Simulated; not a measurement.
Entries from a set of simulations; values are calculated unless marked as measured.

**Twisted graphene monolayer on bilayer, 13.17° (114 atoms): cheaper and dearer calculations compared**

The cell holds 114 atoms: 114 C. Cell: a = 10.723 Å, b = 10.723 Å, c = 20.690 Å, α = 90.0°, β = 90.0°, γ = 120.0°. It derives from C (graphene). graphene (a = 2.46 A) under graphene (a = 2.46 A), monolayer on bilayer, commensurate cell of 19 unit cells a layer, twist 13.17 deg; facing atoms 3.32, 3.37 A apart; 14 A of vacuum; minimised with a classical potential. Regions: layer 1, 38 atoms (38 C); layer 2, 38 atoms (38 C); layer 3, 38 atoms (38 C). Vacuum lies along c.

* method: Kohn-Sham DFT, PBE+D3(BJ), PAW (set soft_2), plane waves (and 2 further levels or steps)
* program: unnamed code
* settings of one run: cutoff 420 eV, 3×3×1 k-mesh, Fermi-Dirac occupations, smearing width 0.05 eV, threads 4, repeats 1×1×1
* cost: 5 runs, 8.5 min in all on 4 threads of Intel Xeon Platinum 8488C (Sapphire Rapids), shared host (the runs of this entry)
* notes: The program’s warnings: slots ram shed, structure snapped to symmetry and xc potential rough in thin density. Beside vacuum, support functions can miss their usual error bounds without a warning.
* free energy per atom: -251.0622 eV/atom
* r.m.s. force component: 0.01546 eV/Å
* potential in mid-vacuum, over the Fermi level: 4.271 eV
* wall time of the 5 DFT runs: 8.5 min

Among numerical settings the force difference runs from 0.65 meV/Å (cutoff 350 eV) to 11 meV/Å (Γ point alone). Differences between support functions and plane waves include what basis error the plane-wave run still has.

[Hosts, paths, dates, database ids (printed as entryN), source tags and the programs' standing remarks are cut or masked in the printed files.]
